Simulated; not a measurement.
# Lattice dynamics of KF (model cell, started as wurtzite), part 2 of 3

Aim: the vibrations of KF (model cell, started as wurtzite), their spectra, and whether the structure is stable.

DFT r2SCAN, scalar-relativistic, plane waves, PAW; PAW set soft_1.

So far: Starting point; Relaxation.

The structure was built from a prototype and need not be the compound's stable phase.

## 3. Bringing the structure to rest

The relaxation is repeated from its end on the same settings, as a check that it has come to rest.

input.yaml reads:

```yaml
crystal:
  lattice:
    - [4.4861981936, -3.1132e-06, 0.0]
    - [-2.2430964007, 3.8851631587, 0.0]
    - [0.0, 0.0, 5.278005719]
  atoms:
    - { symbol: K, position: [0.3333333333, 0.6666666667, -0.0624767776] }
    - { symbol: K, position: [0.6666666667, 0.3333333333, 0.4375232224] }
    - { symbol: F, position: [0.3333333333, 0.6666666667, 0.4374767776] }
    - { symbol: F, position: [0.6666666667, 0.3333333333, 0.9374767776] }
kpoints:
  mp_grid: { grid: [6, 6, 4] }
hamiltonian:
  xc: r2scan
  pseudopotentials: { kind: paw, paw: { folder: soft_1 } }
scf:
  occupations: { method: gaussian, width: 0.02 }
output:
  forces: true
  stress: true
  eigenvalues: true
relax:
  adjacent_minimum: "off"
  f_tol: 0.005
  max_steps: 80
  cell: { stress_tol: 0.05 }
```

Run with:

```
dft run input.yaml --threads 4 --pin off --max-ram 10240MiB --backend cpu --events-out ev --progress --plain --runs-dir out
```

Numbers of over 12 decimals in the logs are rounded to 6 here.

Log:

```text
[...]
Crystal: 4 atoms, lattice volume = 91.994 Å³
Basis set: ecut = 500 eV, 2317 PW (Γ), exchange–correlation on 144×144×160 points (64 copies of the dense FFT grid, shifted against one another)
Bands: 20, of which v1, the nominal top of the filled ones, is band 16 counted from 1 (15 counted from 0)
Symmetry: 12 space group operations
[...]
cell:  # Å, volume = 91.9936 Å³
    - [4.486198, -3.113194060780434e-6, 0.0]
    - [-2.243096, 3.885163, 0.0]
    - [0.0, 0.0, 5.278005719]
  atoms:
    - { symbol: K, position: [0.333333, 0.666667, -0.0624767776] }
    - { symbol: K, position: [0.666667, 0.333333, 0.4375232224] }
    - { symbol: F, position: [0.333333, 0.666667, 0.4374767776] }
    - { symbol: F, position: [0.666667, 0.333333, 0.9374767776] }
[key lines of the parts left out:]
SCF converged after 4 iterations
Free energy (F): -4710.145125 eV
Fermi energy:    2.665035 eV
P = ⅓ Tr σ = -0.0233 GPa (-0.233 kbar)
```

Elapsed: 6.2 s, on 4 threads of Arm Neoverse V1, shared host; peak memory 0.53 GiB; 23 s of CPU time.

Little changed from the start: no atom moved by 0.005 Å and no cell edge by 0.1 %.

This step gave:

* pressure: -0.02330 GPa

In this step the volume went from 23.00 to 23.00 Å³/atom.

## 4. Relaxing to small forces for the phonons

Phonons need a cell at rest on their own settings, so the relaxation is repeated with tight tolerances on forces and stress on the k mesh and occupations of the first response run.

input.yaml: that of step 3 with these lines changed.

```diff
@@ -16,3 +16,3 @@
 scf:
-  occupations: { method: gaussian, width: 0.02 }
+  occupations: { method: fixed }
 output:
@@ -23,4 +23,4 @@
   adjacent_minimum: "off"
-  f_tol: 0.005
-  max_steps: 80
-  cell: { stress_tol: 0.05 }
+  f_tol: 0.001
+  max_steps: 60
+  cell: { stress_tol: 0.01 }
```

Log:

```text
[...]
Crystal: 4 atoms, lattice volume = 91.994 Å³
Basis set: ecut = 500 eV, 2317 PW (Γ), exchange–correlation on 144×144×160 points (64 copies of the dense FFT grid, shifted against one another)
Bands: 20, of which v1, the nominal top of the filled ones, is band 16 counted from 1 (15 counted from 0)
Symmetry: 12 space group operations
[...]
--- Relaxed structure (2 steps of the walk, 2 accepted, 1 SCFs on fresh bases) ---
[...]
cell:  # Å, volume = 91.9182 Å³
    - [4.485503, -3.112711352273075e-6, 0]
    - [-2.242749, 3.884561, 0]
    - [0, 0, 5.275319]
  atoms:
    - { symbol: K, position: [0.333333, 0.666667, -0.062494] }
    - { symbol: K, position: [0.666667, 0.333333, 0.437506] }
    - { symbol: F, position: [0.333333, 0.666667, 0.437494] }
    - { symbol: F, position: [0.666667, 0.333333, 0.937494] }
[key lines of the parts left out:]
SCF converged after 5 iterations
Free energy (F): -4710.145139 eV
Fermi energy:    -0.310753 eV
P = ⅓ Tr σ = 0.0002 GPa (0.002 kbar)
```

Run time: 8.7 s. Hardware: 4 threads; peak memory 0.53 GiB.

Little changed from the start: no atom moved by 0.005 Å and no cell edge by 0.1 %.

A gap read on the k-mesh alone can miss the band edges.

This step gave:

```yaml
pressure: 2.49e-4 GPa
gap_on_the_k_mesh: 5.963 eV
volume_per_atom: 22.98 Å³
direct_gap_on_mesh: 5.963 eV
```

The largest force component left is 0.11 meV/Å and the pressure is 0.000 GPa, within the tolerances set. The cell now holds 22.98 Å³/atom. Within 0.01 Å the structure now has space group P6_3/mmc, not the P6_3mc of the start.

## 5. Linear response at the zone centre

The zone centre comes first: it holds the modes that light can see, as far as symmetry allows. The response to a homogeneous field gives the Born charges and the dielectric tensor.

input.yaml, the sections that differ from step 4:

```yaml
crystal:
  lattice:
    - [4.4855025974, -3.1127e-06, 0.0]
    - [-2.242748603, 3.8845607544, 0.0]
    - [0.0, 0.0, 5.2753189452]
  atoms:
    - { symbol: K, position: [0.3333333333, 0.6666666667, -0.0624943822] }
    - { symbol: K, position: [0.6666666667, 0.3333333333, 0.4375056178] }
    - { symbol: F, position: [0.3333333333, 0.6666666667, 0.4374943822] }
    - { symbol: F, position: [0.6666666667, 0.3333333333, 0.9374943822] }
output:
  eigenvalues: true
phonons:
  method: dfpt
  dielectric: true
  rigid_motions: translations
# kpoints, hamiltonian, scf: as in step 4
# relax: removed
```

Log:

```text
[...]
Crystal: 4 atoms, lattice volume = 91.918 Å³
Basis set: ecut = 500 eV, 2305 PW (Γ), exchange–correlation on 324×324×360 points (729 copies of the dense FFT grid, shifted against one another)
Bands: 20, of which v1, the nominal top of the filled ones, is band 16 counted from 1 (15 counted from 0)
Symmetry: 24 space group operations
k-points: 47 of 144 (irreducible under 2 space group operations, time reversal used)
[...]
SCF iter   1: F=—  HF=-4715.019486 eV  |F-HF|=—  |Δ(HF+E_count)|=         —  Δρ=1.51e-1  dr2=1.79e1  dr2_τ=3.87e-1  ethr=3.10e-3  ⟨swp⟩=4.2  Hψ=4188  notcnv=0  defer=63
[...]
SCF iter  10: F=-4710.145146 eV  HF=-4710.145146 eV  |F-HF|=1.00e-11  |Δ(HF+E_count)|=  7.80e-10  Δρ=2.05e-7  dr2=3.35e-11  dr2_τ=9.53e-12  ethr=1.00e-12  ⟨swp⟩=8.4  Hψ=7195  notcnv=0
SCF 1 converged in 10 iterations: F = -4710.145146 eV  dr2 = 3.35e-11
[...]
DFPT response loops at Γ: preconditioner auto → none (the input reference at scf.mixing.eps_inf says where Resta's filter doesn't serve); β = 0.50; Broyden in place of MSR1
SCF converged after 10 iterations
Free energy (F): -4710.145146 eV
[...]
Internal energy: -4710.145146 eV  (E = F + TS)
E sigma→0 (E₀):  -4710.145146 eV
Fermi energy:    -0.310811 eV
[...]
--- Band table (eV; the first three rows and the last of 47) ---
  k-point 0: bands = [... 12 lower, -0.6044, -0.6044, -0.4530, -0.3108, 5.6525, 10.4321, 10.9705, 10.9705]
  k-point 1: bands = [... 12 lower, -0.6214, -0.6192, -0.6192, -0.5485, 6.1147, 8.9035, 11.0433, 11.0433]
  k-point 2: bands = [... 12 lower, -0.6370, -0.6370, -0.6370, -0.6370, 7.2774, 7.2774, 11.4236, 11.4236]
  k-point 46: bands = [... 12 lower, -0.5561, -0.5300, -0.4978, -0.4353, 7.5896, 8.7536, 10.2636, 10.8929]
--- Phonons (Γ-DFPT): 4 representative perturbations + reference, on 47 of 144 k-points (Σ response iterations 24) ---
  k mesh reduced under 2 symmetry operations, with k and −k counted as one. Each operation leaves every solved perturbation unchanged. A smaller set is not considered because the functional reads the kinetic-energy density
  ASR residual: 2.706e-4 → 0.000e0 eV/Å²; symmetrization residual: 8.360e-5 eV/Å²
  ASR residual per site (eV/Å²): 2.71e-4 2.71e-4 1.88e-4 1.88e-4
  Γ frequencies (cm⁻¹): 0.00 0.00 0.00 87.34 87.34 153.36 202.19 212.77 212.77 214.73 214.73 217.65
  ε∞ (high-frequency dielectric tensor):
        1.743914    -0.000000     0.000000
       -0.000000     1.743914     0.000000
        0.000000     0.000000     1.777715
  ε⁰ (static dielectric tensor: ions relaxed, cell fixed):
        3.788833    -0.000000    -0.000000
       -0.000000     3.788833     0.000000
       -0.000000     0.000000     4.489575
  ε⁰ − ε∞ (ionic part):
        2.044919    -0.000000    -0.000000
       -0.000000     2.044919     0.000000
       -0.000000     0.000000     2.711860
  softest optical mode at Γ: 87.34 cm⁻¹; the repairs (sum rule, projections) moved no ω² at Γ by more than (4.13 cm⁻¹)²
  Born effective charges Z* (e; rows j = field, columns β = displacement):
    site 0:
         1.06112   -0.00000    0.00000
        -0.00000    1.06112    0.00000
         0.00000    0.00000    1.15059
    site 1:
         1.06112   -0.00000    0.00000
        -0.00000    1.06112    0.00000
         0.00000    0.00000    1.15059
    site 2:
        -1.06112    0.00000    0.00000
         0.00000   -1.06112    0.00000
         0.00000    0.00000   -1.15059
    site 3:
        -1.06112    0.00000    0.00000
         0.00000   -1.06112    0.00000
         0.00000    0.00000   -1.15059
  Z* charge neutrality: 4.161e-5 e pre-enforcement
  k-mesh period / interband length: 21.1 Å / 0.90 Å = 23.47 at k = (0.0000, 0.0000, 0.0000), direct gap 5.963 eV — 14 or more, which is no proof of convergence
  optical modes at Γ without the LO–TO term, one row a degenerate level:
      ω (cm⁻¹)  modes    IR ((D/Å)²/amu)
         87.34      2             0.0000
        153.36      1             0.0000
        202.19      1             4.7776
        212.77      2             0.0000
        214.73      2             8.1270
        217.65      1             0.0000
  optical modes at Γ + LO–TO along q̂ = [1.0000, 0.0000, 0.0000]:
      ω (cm⁻¹)  modes    IR ((D/Å)²/amu)
         87.34      2             0.0000
        153.36      1             0.0000
        202.19      1             4.7776
        212.77      2             0.0000
        214.73      1             4.0635
        217.65      1             0.0000
        316.51      1             4.0635
  optical modes at Γ + LO–TO along q̂ = [0.0000, 1.0000, 0.0000]:
      ω (cm⁻¹)  modes    IR ((D/Å)²/amu)
         87.34      2             0.0000
        153.36      1             0.0000
        202.19      1             4.7776
        212.77      2             0.0000
        214.73      1             4.0635
        217.65      1             0.0000
        316.51      1             4.0635
  optical modes at Γ + LO–TO along q̂ = [0.0000, 0.0000, 1.0000]:
      ω (cm⁻¹)  modes    IR ((D/Å)²/amu)
         87.34      2             0.0000
        153.36      1             0.0000
        212.77      2             0.0000
        214.73      2             8.1270
        217.65      1             0.0000
        321.31      1             4.7776
```

Elapsed: 1.7 min, on 4 threads; peak memory 8 GiB.

The column dr2 measures how far the density is from self-consistency, as an energy; F and HF (Harris–Foulkes) agree once it is small.

This step gave:

```
sum-rule residual before enforcement                    : 2.71e-4 eV/Å²
miss of the charge sum rule                             : 4.16e-5 e
point group                                             : 6/mmm
highest optical mode at the zone centre (no LO-TO term) : 217.7 cm⁻¹
lowest optical zone-centre mode                         : 87.34 cm⁻¹
mean high-frequency dielectric constant                 : 1.755
largest Born charge (third of the trace)                : 1.091 e
mean static dielectric constant                         : 4.022
top of the zone-centre spectrum with the field          : 321.3 cm⁻¹
```

Without the LO-TO term. Patterns of degenerate modes are one choice out of their space. The modes at Γ (shares of kinetic energy by element, %):

| mode | frequency (cm⁻¹) | symmetry | K % | F % |
| --- | --- | --- | --- | --- |
| 1 | 0.0 | acoustic | 67 | 33 |
| 2 | 0.0 | acoustic | 67 | 33 |
| 3 | 0.0 | acoustic | 67 | 33 |
| 4 | 87.3 | E2g | 68 | 32 |
| 5 | 87.3 | E2g | 68 | 32 |
| 6 | 153.4 | B1g | 74 | 26 |
| 7 | 202.2 | A2u | 33 | 67 |
| 8 | 212.8 | E2g | 32 | 68 |
| 9 | 212.8 | E2g | 32 | 68 |
| 10 | 214.7 | E1u | 33 | 67 |
| 11 | 214.7 | E1u | 33 | 67 |
| 12 | 217.7 | B1g | 26 | 74 |

Displacements in mode 4 (87.3 cm⁻¹), the largest set to 1:
```
K1   0.00 -1.00  0.00
K2   0.00  1.00  0.00
F3   0.00  0.98  0.00
F4   0.00 -0.98  0.00
```

Displacements in mode 7 (202.2 cm⁻¹), the largest set to 1:
```
K1   0.00  0.00 -0.49
K2   0.00  0.00 -0.49
F3   0.00  0.00  1.00
F4   0.00  0.00  1.00
```

Optical modes at the zone centre, without and with the macroscopic field of the longitudinal modes; each column is sorted by frequency, so a row need not hold one and the same mode. Modes with and without the field, by row:

| rank among optical modes | no field (cm⁻¹) | q along (1, 0, 0) (cm⁻¹) | q along (0, 0, 1) (cm⁻¹) |
| --- | --- | --- | --- |
| 1 | 87.3 | 87.3 | 87.3 |
| 2 | 87.3 | 87.3 | 87.3 |
| 3 | 153.4 | 153.4 | 153.4 |
| 4 | 202.2 | 202.2 | 212.8 |
| 5 | 212.8 | 212.8 | 212.8 |
| 6 | 212.8 | 212.8 | 214.7 |
| 7 | 214.7 | 214.7 | 214.7 |
| 8 | 214.7 | 217.7 | 217.7 |
| 9 | 217.7 | 316.5 | 321.3 |

Born charge (rows field, columns displacement) (e), principal values of the symmetric part by kind of site:

| atom | atoms with these values | low | middle | high | mean |
| --- | --- | --- | --- | --- | --- |
| K1 | 2 | 1.06 | 1.06 | 1.15 | 1.09 |
| F3 | 2 | -1.15 | -1.06 | -1.06 | -1.09 |

In full for K1:

```
1.06 0.00 0.00
0.00 1.06 0.00
0.00 0.00 1.15
```

High-frequency dielectric tensor:

```
1.74 0.00 0.00
0.00 1.74 0.00
0.00 0.00 1.78
```

Static dielectric tensor (ions relaxed, fixed cell):

```
3.79 0.00 0.00
0.00 3.79 0.00
0.00 0.00 4.49
```

Transverse modes. Lines of the infrared spectrum (strongest = 100):

| position (cm⁻¹) | label | relative intensity |
| --- | --- | --- |
| 87 | E2g | 0.0 |
| 153 | B1g | 0.0 |
| 202 | A2u | 59 |
| 213 | E2g | 0.0 |
| 215 | E1u | 100 |
| 218 | B1g | 0.0 |

Before it was imposed, the acoustic sum rule was missed by 2.7e-4 eV/Å² and the charge sum rule by 4.2e-5 e. Small misses are needed for a sound result but don't prove that mesh and cutoff are converged. The lowest optical mode is real, 87.3 cm⁻¹.

(Part 2 of 3 ends here.)

[Logs are printed without paths, hosts, clocks, repeated set-up lines and the standing remarks that a program may print on its own settings, such as how far it seeks lower states.]

[Hosts, paths, dates, database ids (printed as entryN), source tags and the programs' standing remarks are cut or masked in the printed files.]
